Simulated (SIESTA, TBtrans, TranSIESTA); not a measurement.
## Green-function transport: 7 atomic layers of Si(001) between NiSi2(001) leads (relaxed at zero bias, lead layers held)

A study of how the conductance of 7 atomic layers of Si(001) between NiSi2(001) leads (relaxed at zero bias, lead layers held) changes with the level of theory. The current runs along the third cell vector; the first and last atoms are layers of the leads.

Method: PBE, numerical atomic orbitals (DZP), PseudoDojo norm-conserving files converted to PSML; other levels are named step by step, in the first sound run; inputs show where later runs differ, in SIESTA 5.4.2, TranSIESTA 5.4.2 and TBtrans 5.4.2.

Report form: the programs' logs are mostly left out.

## (1) The starting structure

The cell holds 45 atoms: 12 Ni and 33 Si. Cell: a = 3.847 Å, b = 3.847 Å, c = 43.805 Å, α = 90.0°, β = 90.0°, γ = 90.0°. Regions: left electrode layer, 12 atoms (4 Ni and 8 Si); scattering region, 21 atoms (4 Ni and 17 Si); right electrode layer, 12 atoms (4 Ni and 8 Si). The structure's axis is c.

## (2) Relaxing the channel

Contact distances set the coupling to the leads, so they are relaxed before any transport step; the lead layers are held so that they stay copies of the electrode cell.

RELAX.fdf reads:

```
SystemLabel RELAX
NumberOfAtoms 45
NumberOfSpecies 2
%block ChemicalSpeciesLabel
  1 28 Ni
  2 14 Si
%endblock ChemicalSpeciesLabel
LatticeConstant 1.0 Ang
%block LatticeVectors
  3.846661 0.000000 0.000000
  0.000000 3.846661 0.000000
  0.000000 0.000000 43.805500
%endblock LatticeVectors
AtomicCoordinatesFormat Ang
%block AtomicCoordinatesAndAtomicSpecies
  0.000000 0.000000 0.680000 1
  1.923330 0.000000 2.040000 2
  0.000000 1.923330 2.040000 2
  1.923330 1.923330 3.400000 1
  1.923330 0.000000 4.760000 2
  0.000000 1.923330 4.760000 2
  0.000000 0.000000 6.120000 1
  1.923330 0.000000 7.480000 2
  0.000000 1.923330 7.480000 2
  1.923330 1.923330 8.840000 1
  1.923330 0.000000 10.200000 2
  0.000000 1.923330 10.200000 2
  0.000000 0.000000 11.560000 1
  1.923330 0.000000 12.920000 2
  0.000000 1.923330 12.920000 2
  1.923330 1.923330 14.280000 1
  1.923330 0.000000 15.640000 2
  0.000000 1.923330 15.640000 2
  0.000000 0.000000 17.100000 2
  1.923330 0.000000 18.474250 2
  1.923330 1.923330 19.848500 2
  0.000000 1.923330 21.222750 2
  0.000000 0.000000 22.597000 2
  1.923330 0.000000 23.971250 2
  1.923330 1.923330 25.345500 2
  1.923330 0.000000 26.805500 2
  0.000000 1.923330 26.805500 2
  0.000000 0.000000 28.165500 1
  1.923330 0.000000 29.525500 2
  0.000000 1.923330 29.525500 2
  1.923330 1.923330 30.885500 1
  1.923330 0.000000 32.245500 2
  0.000000 1.923330 32.245500 2
  0.000000 0.000000 33.605500 1
  1.923330 0.000000 34.965500 2
  0.000000 1.923330 34.965500 2
  1.923330 1.923330 36.325500 1
  1.923330 0.000000 37.685500 2
  0.000000 1.923330 37.685500 2
  0.000000 0.000000 39.045500 1
  1.923330 0.000000 40.405500 2
  0.000000 1.923330 40.405500 2
  1.923330 1.923330 41.765500 1
  1.923330 0.000000 43.125500 2
  0.000000 1.923330 43.125500 2
%endblock AtomicCoordinatesAndAtomicSpecies
XC.Functional GGA
XC.Authors PBE
PAO.BasisSize DZP
PAO.EnergyShift 0.01 Ry
PAO.SplitNorm 0.15
Mesh.Cutoff 250 Ry
ElectronicTemperature 800 K
Spin non-polarized
MaxSCFIterations 70
SCF.MustConverge true
SCF.DM.Tolerance 0.001
SCF.H.Tolerance 0.01 eV
SCF.Mixer.Method Pulay
SCF.Mixer.Weight 0.05
SCF.Mixer.History 10
WriteMullikenPop 1
%block kgrid.MonkhorstPack
  5 0 0 0.0
  0 5 0 0.0
  0 0 1 0.0
%endblock kgrid.MonkhorstPack
MD.TypeOfRun Broyden
MD.Steps 16
MD.MaxForceTol 0.08 eV/Ang
MD.MaxDispl 0.15 Ang
Geometry.Must.Converge false
WriteForces true
WriteMDXmol true
%block Geometry.Constraints
  atom [1 -- 12]
  atom [34 -- 45]
%endblock Geometry.Constraints
```

Launch:

```sh
$ OMP_NUM_THREADS=1 mpirun -n 8 siesta RELAX.fdf > relax.out
```

It took 8 min on 8 MPI ranks of Arm Neoverse V2, shared host; peak memory 2 GiB.

The steps of the relaxation:

```tsv
step	energy less that of the first step (eV)
1	0.0000
2	-0.1323
3	-0.3112
4	-0.3473
5	-0.3543
6	-0.3592
```

The atoms that moved most (Å):

```tsv
atom	dx	dy	dz	length
Si17	0.000	0.000	-0.165	0.165
Si26	0.000	0.000	0.164	0.164
Si20	0.000	0.000	0.077	0.077
Si24	0.000	0.000	-0.077	0.077
Si19	0.000	0.000	0.053	0.053
Si25	0.000	0.000	-0.053	0.053
Si29	0.000	0.000	0.050	0.050
Si14	0.000	0.000	-0.048	0.048
```

Numbers from this step:

* free energy: -58580.2341 eV
* Fermi energy: -3.790 eV
* orbitals: 657
* largest force component on a free atom: 0.06753 eV/Å
* geometry steps: 7

The path lists 6 of the run's 7 geometries; the energy of the last one is missing from the table. From the first geometry to the last the energy changes by -0.364 eV.

## (3) The electrode

This step: PBE, numerical atomic orbitals (DZP), PseudoDojo norm-conserving files converted to PSML; periodic bulk run (SIESTA 5.4.2).

System of this step: principal layer of the lead. The structure is cubic, space group Fm-3m (No. 225). The conventional cell has a = 5.440 Å, b = 5.440 Å, c = 5.440 Å, α = 90.00°, β = 90.00°, γ = 90.00°. Nearest to Ni lie 8 Si at 2.36 Å. Si has 4 Ni at 2.36 Å nearest. Farther neighbours are not listed.

First the electrode alone: a periodic run of one principal layer, saved for the self-energies. Its Fermi level is the reference for all that follows.

ELEC.fdf reads:

```
SystemLabel ELEC
NumberOfAtoms 12
NumberOfSpecies 2
%block ChemicalSpeciesLabel
  1 28 Ni
  2 14 Si
%endblock ChemicalSpeciesLabel
LatticeConstant 1.0 Ang
%block LatticeVectors
  3.846661 0.000000 0.000000
  0.000000 3.846661 0.000000
  0.000000 0.000000 10.880000
%endblock LatticeVectors
AtomicCoordinatesFormat Ang
%block AtomicCoordinatesAndAtomicSpecies
  0.000000 0.000000 0.680000 1
  1.923330 0.000000 2.040000 2
  0.000000 1.923330 2.040000 2
  1.923330 1.923330 3.400000 1
  1.923330 0.000000 4.760000 2
  0.000000 1.923330 4.760000 2
  0.000000 0.000000 6.120000 1
  1.923330 0.000000 7.480000 2
  0.000000 1.923330 7.480000 2
  1.923330 1.923330 8.840000 1
  1.923330 0.000000 10.200000 2
  0.000000 1.923330 10.200000 2
%endblock AtomicCoordinatesAndAtomicSpecies
XC.Functional GGA
XC.Authors PBE
PAO.BasisSize DZP
PAO.EnergyShift 0.01 Ry
PAO.SplitNorm 0.15
Mesh.Cutoff 300 Ry
ElectronicTemperature 300 K
Spin non-polarized
MaxSCFIterations 200
SCF.MustConverge true
SCF.DM.Tolerance 0.0001
SCF.H.Tolerance 0.001 eV
SCF.Mixer.Method Pulay
SCF.Mixer.Weight 0.05
SCF.Mixer.History 10
WriteMullikenPop 1
%block kgrid.MonkhorstPack
  8 0 0 0.0
  0 8 0 0.0
  0 0 10 0.0
%endblock kgrid.MonkhorstPack
Diag.ParallelOverK true
TS.HS.Save true
TS.DE.Save true
```

Launch:

```sh
$ OMP_NUM_THREADS=1 mpirun -n 8 siesta ELEC.fdf > dzp.lead.out
```

Run time: 26 s. Hardware: 8 MPI ranks; peak memory 1.7 GiB.

Numbers from this step:

| Property | Result |
| --- | --- |
| free energy | -19182.5825 eV |
| Fermi energy | -3.691 eV |
| orbitals | 180 |
| largest coupling past the next principal layer | 0 eV |

SIESTA lists orbital radii in bohr. The longest on the lead's atoms, 6.84 bohr, is 3.62 Å, so two such orbitals overlap up to 7.24 Å; the nearest atoms of layers two apart are 12.39 Å apart. The projectors of the pseudopotentials let the Hamiltonian reach a little farther than the overlap.

A principal layer may touch only the next one. The stored Hamiltonian has no element past the next layer.

## (4) The junction at zero bias

This step: PBE, numerical atomic orbitals (DZP), PseudoDojo norm-conserving files converted to PSML; open system by non-equilibrium Green functions (TranSIESTA 5.4.2).

System of this step: 7 atomic layers of Si(001) between NiSi2(001) leads as built, then relaxed. The cell holds 45 atoms: 12 Ni and 33 Si. Its edges and angles: a = 3.847 Å, b = 3.847 Å, c = 43.805 Å, α = 90.0°, β = 90.0°, γ = 90.0°. Regions: left electrode layer, 12 atoms (4 Ni and 8 Si); scattering region, 21 atoms (4 Ni and 17 Si); right electrode layer, 12 atoms (4 Ni and 8 Si). The structure's axis is c.

The scattering region is made self-consistent with the leads attached; the density comes from a contour in the complex plane, and the charge is free to flow in or out.

DEV.fdf reads:

```
SystemLabel DEV
NumberOfAtoms 45
NumberOfSpecies 2
%block ChemicalSpeciesLabel
  1 28 Ni
  2 14 Si
%endblock ChemicalSpeciesLabel
LatticeConstant 1.0 Ang
%block LatticeVectors
  3.846661 0.000000 0.000000
  0.000000 3.846661 0.000000
  0.000000 0.000000 43.805500
%endblock LatticeVectors
AtomicCoordinatesFormat Ang
%block AtomicCoordinatesAndAtomicSpecies
  0.000000 0.000000 0.680000 1
  1.923330 0.000000 2.040000 2
  0.000000 1.923330 2.040000 2
  1.923330 1.923330 3.400000 1
  1.923330 0.000000 4.760000 2
  0.000000 1.923330 4.760000 2
  0.000000 0.000000 6.120000 1
  1.923330 0.000000 7.480000 2
  0.000000 1.923330 7.480000 2
  1.923330 1.923330 8.840000 1
  1.923330 0.000000 10.200000 2
  0.000000 1.923330 10.200000 2
  -0.000001 -0.000000 11.542083 1
  1.923330 -0.000000 12.871942 2
  -0.000000 1.923330 12.881166 2
  1.923330 1.923330 14.240451 1
  1.923330 -0.000000 15.475333 2
  -0.000000 1.923330 15.678138 2
  -0.000000 -0.000000 17.153340 2
  1.923330 -0.000000 18.550991 2
  1.923330 1.923330 19.887146 2
  -0.000000 1.923330 21.222787 2
  -0.000000 -0.000000 22.558443 2
  1.923330 -0.000000 23.894577 2
  1.923331 1.923330 25.292234 2
  1.923330 -0.000000 26.969865 2
  0.000001 1.923332 26.767774 2
  -0.000000 0.000000 28.205742 1
  1.923330 -0.000000 29.575244 2
  -0.000000 1.923330 29.568016 2
  1.923330 1.923330 30.907328 1
  1.923330 -0.000000 32.253149 2
  -0.000000 1.923330 32.263112 2
  0.000000 0.000000 33.605500 1
  1.923330 0.000000 34.965500 2
  0.000000 1.923330 34.965500 2
  1.923330 1.923330 36.325500 1
  1.923330 0.000000 37.685500 2
  0.000000 1.923330 37.685500 2
  0.000000 0.000000 39.045500 1
  1.923330 0.000000 40.405500 2
  0.000000 1.923330 40.405500 2
  1.923330 1.923330 41.765500 1
  1.923330 0.000000 43.125500 2
  0.000000 1.923330 43.125500 2
%endblock AtomicCoordinatesAndAtomicSpecies
XC.Functional GGA
XC.Authors PBE
PAO.BasisSize DZP
PAO.EnergyShift 0.01 Ry
PAO.SplitNorm 0.15
Mesh.Cutoff 300 Ry
ElectronicTemperature 300 K
Spin non-polarized
MaxSCFIterations 200
SCF.MustConverge true
SCF.DM.Tolerance 0.002
SCF.H.Tolerance 0.03 eV
TS.SCF.DM.Tolerance 0.0001
TS.SCF.H.Tolerance 2.205e-04 Ry
SCF.Mixer.Method Pulay
SCF.Mixer.Weight 0.05
SCF.Mixer.History 10
WriteMullikenPop 1
%block kgrid.MonkhorstPack
  8 0 0 0.0
  0 8 0 0.0
  0 0 2 0.0
%endblock kgrid.MonkhorstPack
%block TS.Elecs
  Left
  Right
%endblock TS.Elecs
%block TS.Elec.Left
  HS ELEC.TSHS
  DM-init bulk
  chemical-potential Left
  semi-inf-direction -A3
  electrode-position 1
  bulk true
  Eta 0.0001 eV
  Out-of-core true
  tbt.Out-of-core false
%endblock TS.Elec.Left
%block TS.Elec.Right
  HS ELEC.TSHS
  DM-init bulk
  chemical-potential Right
  semi-inf-direction +A3
  electrode-position end -1
  bulk true
  Eta 0.0001 eV
  Out-of-core true
  tbt.Out-of-core false
%endblock TS.Elec.Right
%block TS.ChemPots
  Left
  Right
%endblock TS.ChemPots
%block TS.ChemPot.Left
  mu V/2
  contour.eq
    begin
      C-Left
      T-Left
    end
%endblock TS.ChemPot.Left
%block TS.Contour.C-Left
  part circle
  from -130.0 eV + V/2 to -10 kT + V/2
  points 40
  method g-legendre
%endblock TS.Contour.C-Left
%block TS.Contour.T-Left
  part tail
  from prev to inf
  points 10
  method g-fermi
%endblock TS.Contour.T-Left
%block TS.ChemPot.Right
  mu -V/2
  contour.eq
    begin
      C-Right
      T-Right
    end
%endblock TS.ChemPot.Right
%block TS.Contour.C-Right
  part circle
  from -130.0 eV - V/2 to -10 kT - V/2
  points 40
  method g-legendre
%endblock TS.Contour.C-Right
%block TS.Contour.T-Right
  part tail
  from prev to inf
  points 10
  method g-fermi
%endblock TS.Contour.T-Right
TS.Elecs.Neglect.Principal true
TS.Contours.Eq.Pole 2.5 eV
%block TS.Contours.nEq
  neq
%endblock TS.Contours.nEq
%block TS.Contour.nEq.neq
  part line
  from -|V|/2 - 5 kT to |V|/2 + 5 kT
  delta 0.02 eV
  method mid-rule
%endblock TS.Contour.nEq.neq
Diag.ParallelOverK true
SaveElectrostaticPotential true
DM.UseSaveDM true
SolutionMethod transiesta
TS.Voltage 0 eV
TS.SCF.dQ.Converge false
TS.Contours.nEq.Eta 0.005 eV
```

Launch:

```sh
$ OMP_NUM_THREADS=1 mpirun -n 8 siesta DEV.fdf > dzp.scf0.out
```

It took 16 min on 8 MPI ranks; peak memory 3 GiB.

Numbers from this step:

* orbitals: 657
* excess charge of the open region: -0.00567 e

The open region is not held to a fixed charge; it ends 0.0057 electron under neutrality, which is small.

## (5) Transmission at zero bias

This step: PBE, numerical atomic orbitals (DZP), PseudoDojo norm-conserving files converted to PSML; open system by non-equilibrium Green functions (TBtrans 5.4.2).

T(E) comes from the Green function of the saved Hamiltonian with both leads attached, energy by energy.

TBT.fdf reads:

```
TS.Voltage 0 eV
%block TBT.k
  14 0 0 0.0
  0 14 0 0.0
  0 0 1 0.0
%endblock TBT.k
%block TBT.Contour.line
  from -0.62 eV to 0.62 eV
  delta 0.04 eV
  method mid-rule
%endblock TBT.Contour.line
TBT.T.Bulk true
TBT.DOS.Gf true
TBT.T.Eig 0
TBT.Elecs.Eta 0.0001 eV
%include DEV.fdf
```

Launch:

```sh
$ OMP_NUM_THREADS=1 mpirun -n 8 tbtrans TBT.fdf > dzp.tbt0.out
```

Elapsed: 2.8 min, on 8 MPI ranks; peak memory 0.56 GiB.

Numbers from this step:

```yaml
transmission_at_the_fermi_level: 0.1271
open_channels_of_the_lead: 0.9840
conductance: 0.1394 G₀
conductance_per_area: 7.30e13 S/m²
```

One spin. The transmission by energy, zero at the Fermi level:

```tsv
energy (eV)	transmission
-0.600	0.113
-0.560	0.110
-0.520	0.103
-0.480	0.0943
-0.440	0.0876
-0.400	0.0812
-0.360	0.104
-0.320	0.0792
-0.280	0.108
-0.240	0.103
-0.200	0.107
-0.160	0.129
-0.120	0.155
-0.080	0.158
-0.040	0.150
0.000	0.127
0.040	0.142
0.080	0.147
0.120	0.112
0.160	0.139
0.200	0.128
0.240	0.118
0.280	0.140
0.320	0.140
0.360	0.161
0.400	0.185
0.440	0.199
0.480	0.219
0.520	0.242
0.560	0.236
0.600	0.251
```

At the mean Fermi level; k in fractions of b1, b2. Transmission by k, the first 40 of 100 rows:

```tsv
k1	k2	weight	t
-0.4286	0	0.0102	1.92e-11
-0.3571	0	0.0102	7.89e-5
-0.2857	0	0.0102	0.001653
-0.2143	0	0.0102	0.09822
-0.1429	0	0.0102	0.1044
-0.07143	0	0.0102	0.24
0	0	0.005102	1.253
0.5	0	0.005102	1.09e-11
-0.4286	0.07143	0.0102	6.76e-10
-0.3571	0.07143	0.0102	1.22e-10
-0.2857	0.07143	0.0102	0.003255
-0.2143	0.07143	0.0102	0.01987
-0.1429	0.07143	0.0102	0.04663
-0.07143	0.07143	0.0102	0.3163
0	0.07143	0.0102	0.2296
0.07143	0.07143	0.0102	0.3163
0.1429	0.07143	0.0102	0.04663
0.2143	0.07143	0.0102	0.01987
0.2857	0.07143	0.0102	0.003255
0.3571	0.07143	0.0102	1.22e-10
0.4286	0.07143	0.0102	6.76e-10
0.5	0.07143	0.0102	9.97e-10
-0.4286	0.1429	0.0102	9.44e-10
-0.3571	0.1429	0.0102	7.74e-8
-0.2857	0.1429	0.0102	2.82e-9
-0.2143	0.1429	0.0102	0.04356
-0.1429	0.1429	0.0102	0.08492
-0.07143	0.1429	0.0102	0.06124
0	0.1429	0.0102	0.1416
0.07143	0.1429	0.0102	0.06124
0.1429	0.1429	0.0102	0.08492
0.2143	0.1429	0.0102	0.04356
0.2857	0.1429	0.0102	2.82e-9
0.3571	0.1429	0.0102	7.74e-8
0.4286	0.1429	0.0102	9.44e-10
0.5	0.1429	0.0102	6.37e-10
-0.4286	0.2143	0.0102	8.84e-11
-0.3571	0.2143	0.0102	8.89e-4
-0.2857	0.2143	0.0102	0.02463
-0.2143	0.2143	0.0102	0.3444
```

Mulliken DOS an atom, one spin over height of the atomic layer and energy from the Fermi level.

Values in states/eV, 22 rows by 16 columns, each cell a mean:
```
0.21 0.16 0.20 0.19 0.20 0.15 0.13 0.12 0.13 0.15 0.19 0.17 0.19 0.16 0.20 0.19
0.21 0.17 0.20 0.20 0.18 0.12 0.09 0.08 0.09 0.12 0.17 0.19 0.18 0.15 0.18 0.16
0.79 0.51 0.55 0.46 0.29 0.20 0.14 0.12 0.11 0.15 0.19 0.20 0.23 0.24 0.35 0.36
0.21 0.14 0.18 0.13 0.14 0.11 0.07 0.07 0.07 0.11 0.13 0.12 0.17 0.14 0.18 0.14
0.21 0.15 0.18 0.12 0.13 0.10 0.07 0.06 0.07 0.10 0.13 0.12 0.18 0.15 0.22 0.16
0.18 0.13 0.18 0.13 0.14 0.11 0.07 0.06 0.07 0.11 0.14 0.13 0.17 0.12 0.15 0.11
0.21 0.13 0.19 0.14 0.15 0.11 0.07 0.06 0.07 0.11 0.15 0.14 0.18 0.12 0.16 0.11
0.23 0.13 0.20 0.17 0.17 0.12 0.08 0.07 0.08 0.12 0.16 0.16 0.19 0.12 0.18 0.12
0.21 0.11 0.19 0.14 0.16 0.12 0.08 0.08 0.08 0.12 0.16 0.15 0.20 0.12 0.21 0.13
0.19 0.11 0.19 0.11 0.13 0.11 0.07 0.07 0.07 0.10 0.13 0.12 0.23 0.16 0.35 0.20
0.17 0.09 0.14 0.08 0.09 0.08 0.05 0.04 0.05 0.07 0.09 0.08 0.13 0.08 0.14 0.09
0.21 0.10 0.15 0.08 0.09 0.07 0.05 0.04 0.05 0.07 0.09 0.08 0.14 0.08 0.15 0.09
0.20 0.09 0.14 0.08 0.09 0.07 0.05 0.05 0.05 0.07 0.09 0.08 0.14 0.09 0.18 0.10
0.20 0.08 0.14 0.07 0.09 0.06 0.04 0.04 0.04 0.06 0.09 0.07 0.14 0.09 0.20 0.10
0.16 0.08 0.12 0.07 0.09 0.06 0.04 0.03 0.04 0.06 0.09 0.07 0.13 0.09 0.20 0.10
0.19 0.08 0.14 0.09 0.11 0.07 0.04 0.04 0.04 0.09 0.14 0.12 0.14 0.08 0.15 0.09
0.18 0.08 0.14 0.11 0.12 0.06 0.04 0.03 0.04 0.07 0.13 0.12 0.14 0.08 0.16 0.09
0.10 0.07 0.13 0.13 0.12 0.05 0.03 0.02 0.03 0.05 0.14 0.16 0.15 0.09 0.17 0.08
0.08 0.06 0.09 0.08 0.08 0.05 0.03 0.02 0.03 0.05 0.08 0.08 0.10 0.07 0.10 0.06
0.12 0.09 0.17 0.13 0.11 0.11 0.06 0.05 0.04 0.05 0.07 0.07 0.13 0.09 0.13 0.05
0.09 0.05 0.09 0.07 0.07 0.05 0.03 0.03 0.03 0.05 0.07 0.07 0.30 0.19 0.31 0.06
0.09 0.05 0.09 0.07 0.08 0.05 0.03 0.03 0.03 0.05 0.08 0.07 0.09 0.05 0.09 0.06
```
Columns: height of the atomic layer (Å) from 11.5 to 32.3 (not evenly spaced); rows upwards: energy from the Fermi level (eV) from -0.6 to 0.6.

One spin. Table of open channels of the lead by energy, zero at the Fermi level:

```tsv
energy (eV)	open channels of the lead
-0.600	0.954
-0.560	0.953
-0.480	0.851
-0.440	0.831
-0.360	0.826
-0.320	0.895
-0.240	0.841
-0.200	0.923
-0.160	1.00
-0.080	0.942
-0.040	0.943
0.000	0.984
0.040	1.02
0.080	1.07
0.160	1.23
0.200	1.35
0.240	1.21
0.320	1.37
0.360	1.43
0.440	1.43
0.480	1.43
0.560	1.41
0.600	1.53
```

One spin; device region. Density of states, device against energy, zero at the Fermi level; read off at these points:

energy (eV), density of states, device (states/eV) and a bar from the least value:
```
   -0.600       1.36 
   -0.560       1.29 
   -0.520       2.52 ######
   -0.480       1.93 ###
   -0.440       1.25 
   -0.400       1.59 #
   -0.360       2.19 ####
   -0.320       2.10 ####
   -0.280       2.05 ###
   -0.240       2.10 ####
   -0.200       1.81 ##
   -0.160       1.78 ##
   -0.120       2.07 ####
   -0.080       1.97 ###
   -0.040       1.87 ###
    0.000       2.05 ###
    0.040       1.84 ###
    0.080       3.27 #########
    0.120       2.61 ######
    0.160       3.20 ########
    0.200       2.98 ########
    0.240       2.71 ######
    0.280       2.78 #######
    0.320       2.58 ######
    0.360       2.89 #######
    0.400       2.71 ######
    0.440       2.85 #######
    0.480       8.13 ##############################
    0.520       3.29 #########
    0.560       3.44 ##########
    0.600       3.65 ##########
```

The conductance is 0.139 G0. By hand: With G0 = 2e²/h = 77.48 µS, G = 0.139 × 77.48 µS = 10.8 µS, a resistance of 92.6 kΩ a cell. Per area that is a resistance of 0.0137 Ω µm², or 11.8 fΩ m² once the contact resistance of the lead's 0.9904 channels (thermal mean) is taken off.

## (6) Self-consistent junction, 0 V, case periodic cell

This step: PBE, numerical atomic orbitals (DZP), PseudoDojo norm-conserving files converted to PSML; periodic run of the junction (SIESTA 5.4.2).

Changed here: periodic cell. A periodic run needs no contour and no self-energies in its cycle; at zero bias it agrees with the open one where the leads screen well.

Edit DEV.fdf of step 4 so:

```diff
@@ -71,6 +71,4 @@
 SCF.MustConverge true
-SCF.DM.Tolerance 0.002
-SCF.H.Tolerance 0.03 eV
-TS.SCF.DM.Tolerance 0.0001
-TS.SCF.H.Tolerance 2.205e-04 Ry
+SCF.DM.Tolerance 0.0001
+SCF.H.Tolerance 0.001 eV
 SCF.Mixer.Method Pulay
@@ -168,5 +166,3 @@
 DM.UseSaveDM true
-SolutionMethod transiesta
-TS.Voltage 0 eV
-TS.SCF.dQ.Converge false
-TS.Contours.nEq.Eta 0.005 eV
+SolutionMethod diagon
+TS.HS.Save true
```

Launch:

```sh
$ OMP_NUM_THREADS=1 mpirun -n 8 siesta DEV.fdf > periodic.scf0.out
```

The job ended after 5.4 min (8 MPI ranks; peak memory 3 GiB).

Counted from each run's Fermi level, the end layer's on-site energies lie 0.012 eV from those of the bulk electrode, a small step on average.

## (7) Transmission at zero bias, case periodic cell

This step: PBE, numerical atomic orbitals (DZP), PseudoDojo norm-conserving files converted to PSML; Hamiltonian of the periodic cell between leads' self-energies (TBtrans 5.4.2).

Edit TBT.fdf of step 5 so:

```diff
@@ -1,2 +1,3 @@
 TS.Voltage 0 eV
+TBT.HS DEV.TSHS
 %block TBT.k
```

Launch:

```sh
$ OMP_NUM_THREADS=1 mpirun -n 8 tbtrans TBT.fdf > periodic.tbt0.out
```

The job ended after 2.8 min (8 MPI ranks; peak memory 0.56 GiB).

One spin. The transmission by energy, zero at the Fermi level:

```tsv
energy (eV)	transmission
-0.600	0.111
-0.560	0.109
-0.520	0.101
-0.480	0.0919
-0.440	0.0851
-0.400	0.0796
-0.360	0.101
-0.320	0.0956
-0.280	0.115
-0.240	0.109
-0.200	0.115
-0.160	0.127
-0.120	0.147
-0.080	0.160
-0.040	0.141
0.000	0.135
0.040	0.141
0.080	0.133
0.120	0.102
0.160	0.150
0.200	0.125
0.240	0.124
0.280	0.145
0.320	0.142
0.360	0.165
0.400	0.185
0.440	0.198
0.480	0.209
0.520	0.241
0.560	0.237
0.600	0.249
```

The conductance is 0.139 G0, within 0.5 % of that of the case PBE, DZP. Per area that is a resistance of 0.0137 Ω µm², or 11.8 fΩ m² once the contact resistance of the lead's 0.9904 channels (thermal mean) is taken off.

[end of part 1 of 2]

[Logs are printed without paths, hosts, clocks, repeated set-up lines and the standing remarks that a program may print on its own settings, such as how far it seeks lower states.]

[Hosts, paths, dates, database ids (printed as entryN), source tags and the programs' standing remarks are cut or masked in the printed files.]
